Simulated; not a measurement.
# Si on Au(100): change of the work function

Aim: the work function of Au(100) at several coverages of Si (hollow site), and the dipole that each adsorbate carries.

Method: plane-wave DFT, PBE, built-in PAW.

Report form: the programs' logs are mostly left out.

### 1. The structure

The cell holds 4 atoms: 4 Au. Its edges and angles: a = 2.885 Å, b = 2.885 Å, c = 24.120 Å, α = 90.0°, β = 90.0°, γ = 90.0°. Vacuum lies along c.

### 2. The clean slab

The bare slab comes first, as the zero from which every change is counted. The two lowest layers are held at bulk places and the upper ones relax. The dipole correction removes the false field that a one-sided slab makes across the periodic vacuum, so each face gets a flat vacuum level of its own.

Input file input.yaml:

```yaml
crystal:
  lattice:
    - [2.8849956672, 0.0, 0.0]
    - [0.0, 2.8849956672, 0.0]
    - [0.0, 0.0, 24.12]
  atoms:
    - { symbol: Au, position: [0.5, 0.5, 0.3731343284] }
    - { symbol: Au, position: [0.0, 0.0, 0.4577114428] }
    - { symbol: Au, position: [0.5, 0.5, 0.5422885572] }
    - { symbol: Au, position: [0.0, 0.0, 0.6268656716] }
kpoints:
  mp_grid: { grid: [10, 10, 1] }
hamiltonian:
  xc: pbe
scf:
  occupations: { method: fermi_dirac, width: 0.1 }
  convergence: { dr2_threshold: 1.0e-08 }
efield:
  axis: 3
  dipole_correction: true
  ramp_position: 0.97
  ramp_width: 0.06
relax:
  f_tol: 0.02
  max_steps: 60
  constraints: [{ sites: [0, 1] }]
output:
  write_potential: true
  write_density: true
  volumetric_format: npy
```

Command:

```bash
$ dft run input.yaml --threads 4 --pin off --max-ram 12288MiB --backend cpu --events-out ev --progress --plain --runs-dir out
```

Wall time 13 s (4 threads of Arm Neoverse V1, shared host); peak memory 0.54 GiB; 51 s of CPU time.

Step by step:

```tsv
step	energy less that of the first step (eV)	largest force component (eV/Å)
1	0.0000	0.3398
2	-0.0377	0.0310
3	-0.0378	0.0042
```

Forces are held to the 8 operations that the run works with; a distortion that breaks them can't arise in this run.

The atoms that moved most (Å):

```tsv
atom	dx	dy	dz	length
Au4	0.000	0.000	0.193	0.193
Au3	0.000	0.000	0.109	0.109
```

Final coordinates:

```xyz
4
Lattice="2.8850 0.0000 0.0000 0.0000 2.8850 0.0000 0.0000 0.0000 24.1200" Properties=species:S:1:pos:R:3
Au    1.4425    1.4425    9.0000
Au    0.0000    0.0000   11.0400
Au    1.4425    1.4425   13.1890
Au    0.0000    0.0000   15.3127
```

This step gave:

```
energy at zero smearing        : -52596.3964 eV
work function, upper face      : 5.091 eV
work function, lower face      : 5.046 eV
dipole along the normal        : -0.002054 e·Å
step between the vacuum levels : 0.04467 eV
```

Running mean over 2.04 Å of the planar mean; the ramp of the sawtooth is left out. Table of electron's electrostatic potential energy less the Fermi level by z:

```tsv
z (Å)	electron's electrostatic potential energy less the Fermi level (eV)
3.0	5.05
3.5	5.05
4.0	5.05
4.5	5.04
5.0	5.04
5.5	5.04
6.0	5.00
6.5	4.88
7.0	4.39
7.5	2.23
8.0	-2.01
8.5	-6.14
9.0	-8.01
9.5	-8.43
10.0	-8.56
10.5	-8.64
11.0	-8.60
11.5	-8.15
12.0	-7.75
12.5	-7.88
13.0	-8.38
13.5	-8.29
14.0	-7.86
14.5	-7.76
15.0	-7.95
15.5	-7.48
16.0	-4.69
16.5	-0.241
17.0	3.41
17.5	4.70
18.0	5.00
18.5	5.07
19.0	5.08
19.5	5.09
20.0	5.09
20.5	5.09
21.0	5.09
```

The relaxation took 3 steps and lowered the energy by 0.038 eV; the largest force on the free atoms ends at 0.0042 eV/Å.

The work function of the upper face is 5.09 eV.

### 3. The covered slab, k-mesh 5×5×1, coverage 0.25 ML

System of this step: Si/Au(100). The cell holds 17 atoms: 16 Au and 1 Si. Its edges and angles: a = 5.770 Å, b = 5.770 Å, c = 25.914 Å, α = 90.0°, β = 90.0°, γ = 90.0°. Vacuum lies along c.

The clean slab as it ended is repeated in the plane and the adsorbate is set on one face; the cell's size fixes the coverage, and the k-mesh shrinks with it to keep the sampling density about even. Adsorbate and upper layers relax, since the dipole depends on the height.

Input file input.yaml:

```yaml
crystal:
  lattice:
    - [5.7699913344, 0.0, 0.0]
    - [0.0, 5.7699913344, 0.0]
    - [0.0, 0.0, 25.9141224584]
  atoms:
    - { symbol: Au, position: [0.25, 0.25, 0.3473009752] }
    - { symbol: Au, position: [0.0, 0.0, 0.4260225295] }
    - { symbol: Au, position: [0.25, 0.25, 0.5089490055] }
    - { symbol: Au, position: [0.0, 0.0, 0.5909006734] }
    - { symbol: Au, position: [0.25, 0.75, 0.3473009752] }
    - { symbol: Au, position: [0.0, 0.5, 0.4260225295] }
    - { symbol: Au, position: [0.25, 0.75, 0.5089490055] }
    - { symbol: Au, position: [0.0, 0.5, 0.5909006734] }
    - { symbol: Au, position: [0.75, 0.25, 0.3473009752] }
    - { symbol: Au, position: [0.5, 0.0, 0.4260225295] }
    - { symbol: Au, position: [0.75, 0.25, 0.5089490055] }
    - { symbol: Au, position: [0.5, 0.0, 0.5909006734] }
    - { symbol: Au, position: [0.75, 0.75, 0.3473009752] }
    - { symbol: Au, position: [0.5, 0.5, 0.4260225295] }
    - { symbol: Au, position: [0.75, 0.75, 0.5089490055] }
    - { symbol: Au, position: [0.5, 0.5, 0.5909006734] }
    - { symbol: Si, position: [0.25, 0.25, 0.6526990248] }
kpoints:
  mp_grid: { grid: [5, 5, 1] }
hamiltonian:
  xc: pbe
scf:
  occupations: { method: fermi_dirac, width: 0.1 }
  convergence: { dr2_threshold: 1.0e-08 }
efield:
  axis: 3
  dipole_correction: true
  ramp_position: 0.97
  ramp_width: 0.06
relax:
  f_tol: 0.02
  max_steps: 60
  constraints: [{ sites: [0, 1, 4, 5, 8, 9, 12, 13] }]
output:
  bader: true
  dos: { projected: true, e_range: [-8, 4] }
  write_potential: true
  write_density: true
  volumetric_format: npy
  elf: true
```

Run time: 3.2 min. Hardware: 4 threads; peak memory 3.5 GiB; 12 min of CPU time.

The steps of the relaxation:

```tsv
step	energy less that of the first step (eV)	largest force component (eV/Å)
1	0.0000	1.2798
2	-0.2098	0.7523
3	-0.2830	0.3707
4	-0.2998	0.0397
5	-0.3001	0.0035
```

The run keeps the 8 symmetry operations that it works with, so distortions that break them were not tested.

The atoms that moved most (Å):

```tsv
atom	dx	dy	dz	length
Si17	0.000	0.000	-0.308	0.308
Au16	0.050	0.050	0.085	0.111
Au8	-0.050	0.050	0.085	0.111
Au12	0.050	-0.050	0.085	0.111
Au4	-0.050	-0.050	0.085	0.111
Au15	0.000	0.000	0.024	0.024
Au3	0.000	0.000	-0.018	0.018
```

Final coordinates:

```xyz
17
Lattice="5.7700 0.0000 0.0000 0.0000 5.7700 0.0000 0.0000 0.0000 25.9141" Properties=species:S:1:pos:R:3
Au    1.4425    1.4425    9.0000
Au    0.0000    0.0000   11.0400
Au    1.4425    1.4425   13.1705
Au   -0.0498   -0.0498   15.3981
Au    1.4425    4.3275    9.0000
Au    0.0000    2.8850   11.0400
Au    1.4425    4.3275   13.1850
Au   -0.0498    2.9348   15.3981
Au    4.3275    1.4425    9.0000
Au    2.8850    0.0000   11.0400
Au    4.3275    1.4425   13.1850
Au    2.9348   -0.0498   15.3981
Au    4.3275    4.3275    9.0000
Au    2.8850    2.8850   11.0400
Au    4.3275    4.3275   13.2129
Au    2.9348    2.9348   15.3981
Si    1.4425    1.4425   16.6058
```

Numbers from this step:

- energy at zero smearing: -211021.6091 eV
- work function, upper face: 4.928 eV
- work function, lower face: 5.060 eV
- dipole along the normal: 0.02428 e·Å
- step between the vacuum levels: -0.1319 eV

Running mean over 2.04 Å of the planar mean; the ramp of the sawtooth is left out. Table of electron's electrostatic potential energy less the Fermi level by z:

```tsv
z (Å)	electron's electrostatic potential energy less the Fermi level (eV)
3.5	5.06
4.0	5.06
4.5	5.06
5.0	5.06
5.5	5.05
6.0	5.02
6.5	4.90
7.0	4.40
7.5	2.29
8.0	-1.96
8.5	-6.09
9.0	-7.94
9.5	-8.36
10.0	-8.50
10.5	-8.57
11.0	-8.53
11.5	-8.08
12.0	-7.67
12.5	-7.79
13.0	-8.26
13.5	-8.02
14.0	-7.27
14.5	-7.26
15.0	-8.18
15.5	-9.00
16.0	-7.60
16.5	-3.64
17.0	0.469
17.5	2.81
18.0	4.10
18.5	4.69
19.0	4.87
19.5	4.91
20.0	4.92
20.5	4.93
21.0	4.93
21.5	4.93
22.0	4.93
22.5	4.93
```

The density of states has structure finer than the step of the table below, so its rows give means over 0.25 eV, whole bins alone (the curve runs from -8 to 1.98 eV). Peaks (eV: height): -6.110: 58.1, -4.930: 65.3, -4.510: 53.0, -4.210: 80.8, -4.030: 63.2, -3.940: 50.8, -2.530: 53.3.

Density of states against energy, zero at the Fermi level; means over each step:

```tsv
energy (eV)	density of states (states/eV a cell)
-7.75	1.36
-7.50	0.870
-7.25	4.25
-7.00	5.29
-6.75	8.94
-6.50	11.8
-6.25	19.6
-6.00	32.7
-5.75	31.3
-5.50	24.4
-5.25	28.3
-5.00	31.2
-4.75	32.0
-4.50	30.0
-4.25	42.9
-4.00	44.4
-3.75	34.8
-3.50	34.1
-3.25	38.3
-3.00	37.8
-2.75	38.0
-2.50	41.2
-2.25	36.0
-2.00	31.7
-1.75	21.2
-1.50	10.1
-1.25	5.59
-1.00	5.74
-0.75	3.75
-0.50	5.34
-0.25	6.94
0.00	6.62
0.25	5.40
0.50	5.99
0.75	7.55
1.00	2.76
1.25	3.34
1.50	7.45
1.75	5.68
```

Projected DOS per atom over height of the atomic layer and energy from the Fermi level. Layers: Au4 Au4 Au4 Au4 Si from below.

Values in states/eV, 22 rows by 5 columns, each cell a mean:
```
0.17 0.23 0.20 0.18 0.57
0.16 0.24 0.19 0.17 0.57
0.25 0.19 0.23 0.15 0.71
0.23 0.29 0.25 0.19 0.97
0.30 0.25 0.28 0.31 0.93
0.25 0.21 0.23 0.30 0.90
0.33 0.26 0.23 0.23 0.68
0.65 0.46 0.45 0.32 0.55
2.16 2.07 1.61 0.74 0.37
3.19 2.62 2.18 1.50 0.38
3.14 1.64 2.71 2.26 0.35
2.64 1.41 2.18 2.86 0.43
2.51 1.49 1.69 2.77 0.37
2.59 2.69 2.43 2.80 0.33
1.45 1.93 2.28 2.15 0.37
1.61 1.90 2.11 2.72 0.58
1.08 1.82 1.48 1.67 0.39
1.29 2.73 1.93 1.42 0.36
0.49 1.20 1.08 0.71 0.25
0.23 0.53 0.51 0.41 0.21
0.09 0.22 0.23 0.12 0.07
0.06 0.19 0.13 0.03 0.05
```
Columns: height of the atomic layer (Å) from 9 to 16.6 (not evenly spaced); rows upwards: energy from the Fermi level (eV) from -7.96 to 1.95.

Electrostatic potential energy in the ca plane at fractional y = 0.250, with atoms of Au and Si within 0.2 Å of it. With pseudopotentials it is smooth inside the atoms' cores, unlike the true potential.

Ten even steps from '0' (-47 eV) to '9' (8 eV), each cell a mean:
```
99888999999998889999999999999999999999999999
86335899999974347899999999999999999999999999
72001689999840003799999999999999999999999999
61000489999830001799999999999999999999999999
72001699999840003799999999999999999999999999
86335899999975347899999999999999999999999999
98888999999998889999999999999999999999999999
99889999999999889999999999999999999999999999
98667899999987668999988778999999999999999999
74113799999862015899985224799999999999999999
61000589999830002799972001689999999999999999
61000589999830002799972001689999999999999999
84113799999862015899985224799999999999999999
98667899999987668999988778999999999999999999
99999999999999899999999999999999999999999999
```
Columns run along c (16.0 Å, from fractional 0.31 to 0.93 of the cell; values clipped at the 3rd and 97th percentile), rows up along a (5.8 Å). Atoms in or near the plane, at fractional coordinates: Au at (0.35, 0.25), Au at (0.51, 0.25), Au at (0.35, 0.75), Au at (0.51, 0.75), Si at (0.64, 0.25).

ELF in the ca plane at fractional y = 0.250, with atoms of Au and Si within 0.2 Å of it. It is the smooth field of the valence electrons, not physical close to the nuclei.

Values, 8 rows by 16 columns, each cell a mean:
```
0.30 0.31 0.19 0.19 0.24 0.33 0.19 0.19 0.19 0.14 0.06 0.01 0.00 0.00 0.00 0.00
0.51 0.58 0.21 0.14 0.41 0.62 0.27 0.12 0.08 0.02 0.00 0.00 0.00 0.00 0.00 0.00
0.46 0.52 0.20 0.15 0.37 0.56 0.25 0.14 0.10 0.04 0.01 0.00 0.00 0.00 0.00 0.00
0.26 0.25 0.19 0.20 0.21 0.26 0.18 0.21 0.26 0.25 0.13 0.02 0.00 0.00 0.00 0.00
0.30 0.31 0.19 0.19 0.24 0.33 0.19 0.28 0.57 0.74 0.56 0.13 0.01 0.00 0.00 0.00
0.51 0.58 0.21 0.14 0.41 0.62 0.26 0.28 0.41 0.85 0.82 0.27 0.02 0.00 0.00 0.00
0.46 0.52 0.20 0.15 0.37 0.56 0.24 0.29 0.47 0.84 0.78 0.25 0.02 0.00 0.00 0.00
0.25 0.25 0.19 0.20 0.21 0.26 0.18 0.25 0.50 0.63 0.43 0.09 0.01 0.00 0.00 0.00
```
Columns run along c (16.0 Å, from fractional 0.31 to 0.93 of the cell), rows up along a (5.8 Å). Atoms in or near the plane, at fractional coordinates: Au at (0.35, 0.25), Au at (0.51, 0.25), Au at (0.35, 0.75), Au at (0.51, 0.75), Si at (0.64, 0.25).

Valence density in the ca plane at fractional y = 0.250, with atoms of Au and Si within 0.2 Å of it. It is the smooth field of the valence electrons, not physical close to the nuclei.

Ten steps, logarithmic in the rise over the least value, from '0' (0 e/Å³) to '9' (13 e/Å³), each cell a mean:
```
12332212221122332111221100000000000000000000
24665321111235664211111000000000000000000000
47897521111258986311110000000000000000000000
58998521111369997421100000000000000000000000
47897421111258986311110000000000000000000000
24665321111235664211111000000000000000000000
12332212221122332111221110000000000000000000
12222112222122222112222211000000000000000000
23443222221224543211222222100000000000000000
36786421111257875211222222210000000000000000
48998521111368997311122112210000000000000000
48998521111368997311122112210000000000000000
36786421111247875211222222210000000000000000
23443222221224443211222222100000000000000000
12222112222112221112222211000000000000000000
```
Columns run along c (16.0 Å, from fractional 0.31 to 0.93 of the cell), rows up along a (5.8 Å). Atoms in or near the plane, at fractional coordinates: Au at (0.35, 0.25), Au at (0.51, 0.25), Au at (0.35, 0.75), Au at (0.51, 0.75), Si at (0.64, 0.25).

The relaxation took 5 steps and lowered the energy by 0.30 eV; the largest force on the free atoms ends at 0.0035 eV/Å.

By hand: a sheet of dipoles makes a step −p/(ε₀A) in the electron's potential. With e/ε₀ = 180.95 V·Å, p = 0.02428 e·Å and A = 33.29 Å², that is −180.95 × (0.02428) / 33.29 = -0.132 eV, and the two vacuum levels of the run differ by -0.132 eV.

The covered face has 4.93 eV, -0.16 eV against the clean one; the bare back face has moved by +0.01 eV, a measure of how thin the slab is.

### 4. Adsorbate added, k-mesh 5×5×1, coverage 0.5 ML

System of this step: Si/Au(100). The cell holds 18 atoms: 16 Au and 2 Si. Cell: a = 5.770 Å, b = 5.770 Å, c = 25.914 Å, α = 90.0°, β = 90.0°, γ = 90.0°. Vacuum lies along c.

Another coverage, to see how the dipoles act on each other as their distance changes.

input.yaml: that of step 3 with these lines changed.

```diff
@@ -23,2 +23,3 @@
     - { symbol: Si, position: [0.25, 0.25, 0.6526990248] }
+    - { symbol: Si, position: [0.75, 0.75, 0.6526990248] }
 kpoints:
@@ -45,2 +46 @@
   volumetric_format: npy
-  elf: true
```

The job ended after 2.7 min (4 threads; peak memory 3.5 GiB).

Relaxation path:

```tsv
step	energy less that of the first step (eV)	largest force component (eV/Å)
1	0.0000	0.8231
2	-0.1459	0.3345
3	-0.2040	0.0508
4	-0.2052	0.0043
```

Forces are held to the 16 operations that the run works with; a distortion that breaks them can't arise in this run.

The atoms that moved most (Å):

```tsv
atom	dx	dy	dz	length
Au4	0.000	0.000	0.105	0.105
Au8	0.000	0.000	0.105	0.105
Au16	0.000	0.000	0.105	0.105
Au12	0.000	0.000	0.105	0.105
Si18	0.000	0.000	-0.051	0.051
Si17	0.000	0.000	-0.051	0.051
Au7	0.000	0.000	-0.038	0.038
Au11	0.000	0.000	-0.038	0.038
```

The relaxed structure:

```
Au Si
1.0
     5.76999    0.00000    0.00000
     0.00000    5.76999    0.00000
     0.00000    0.00000   25.91412
Au Si
16 2
Direct
  0.25000 0.25000 0.34730
  0.00000 0.00000 0.42602
  0.25000 0.25000 0.50954
  0.00000 0.00000 0.59496
  0.25000 0.75000 0.34730
  0.00000 0.50000 0.42602
  0.25000 0.75000 0.50748
  0.00000 0.50000 0.59496
  0.75000 0.25000 0.34730
  0.50000 0.00000 0.42602
  0.75000 0.25000 0.50748
  0.50000 0.00000 0.59496
  0.75000 0.75000 0.34730
  0.50000 0.50000 0.42602
  0.75000 0.75000 0.50954
  0.50000 0.50000 0.59496
  0.25000 0.25000 0.65071
  0.75000 0.75000 0.65071
```

This step gave:

* energy at zero smearing: -211657.0158 eV
* work function, upper face: 4.791 eV
* work function, lower face: 5.034 eV
* dipole along the normal: 0.04481 e·Å
* step between the vacuum levels: -0.2435 eV

The density of states has structure finer than the step of the table below, so its rows give means over 0.25 eV, whole bins alone (the curve runs from -8 to 1.98 eV). Peaks (eV: height): -5.350: 117, -5.290: 95.0, -4.570: 73.7, -4.270: 103, -4.120: 62.5, -3.790: 69.2, -3.700: 62.8.

Table of density of states by energy, zero at the Fermi level; means over each step:

energy (eV), density of states (states/eV a cell) and a bar:
```
    -7.75          1 
    -7.50          1 
    -7.25          3 #
    -7.00          6 ###
    -6.75         13 #######
    -6.50         10 #####
    -6.25         30 #################
    -6.00         30 #################
    -5.75         31 ##################
    -5.50         24 ##############
    -5.25         49 ############################
    -5.00         22 ############
    -4.75         34 ###################
    -4.50         40 #######################
    -4.25         52 ##############################
    -4.00         35 ####################
    -3.75         45 ##########################
    -3.50         31 ##################
    -3.25         34 ####################
    -3.00         34 ###################
    -2.75         37 #####################
    -2.50         35 ####################
    -2.25         33 ###################
    -2.00         32 ##################
    -1.75         19 ##########
    -1.50          9 #####
    -1.25          7 ####
    -1.00          5 ##
    -0.75          6 ###
    -0.50         10 #####
    -0.25          6 ###
     0.00          5 ##
     0.25          7 ####
     0.50          7 ####
     0.75          8 ####
     1.00          4 ##
     1.25          6 ###
     1.50          6 ###
     1.75          5 ###
```

Projected DOS per atom over height of the atomic layer and energy from the Fermi level. Layers: Au4 Au4 Au4 Au4 Si2 from below.

Ten even steps from '_' (0.02 states/eV) to '@' (3.24 states/eV), each cell a mean:
```
________::
________::
________::
________::
________..
______..--
________..
......__..
****==....
@@##++::..
@@++%%::__
%%==%%++..
%%==++%%..
####%%%%..
++****##__
--++++%%..
--++==##..
--%%++**__
..==----__
__..::::__
__________
__________
```
Columns: height of the atomic layer (Å) from 9 to 16.9 (not evenly spaced); rows upwards: energy from the Fermi level (eV) from -7.96 to 1.95.

The relaxation took 4 steps and lowered the energy by 0.21 eV; the largest force on the free atoms ends at 0.0043 eV/Å.

The covered face has 4.79 eV, -0.30 eV against the clean one; the bare back face has moved by -0.01 eV, a measure of how thin the slab is.

[end of part 1 of 2]

[Logs are printed without paths, hosts, clocks, repeated set-up lines and the standing remarks that a program may print on its own settings, such as how far it seeks lower states.]

[Hosts, paths, dates, database ids (printed as entryN), source tags and the programs' standing remarks are cut or masked in the printed files.]

[Maps of the electrostatic potential energy from the program leave out the sawtooth potential of an applied field or a dipole correction, so their vacuum need not be flat; planar profiles and work functions include it.]

[The density of states shown here was stored with 400 of the rows of the run's finer table, so its peaks can read low, often by over a quarter, or be missed, and its means over a window can be off by a tenth or more.]
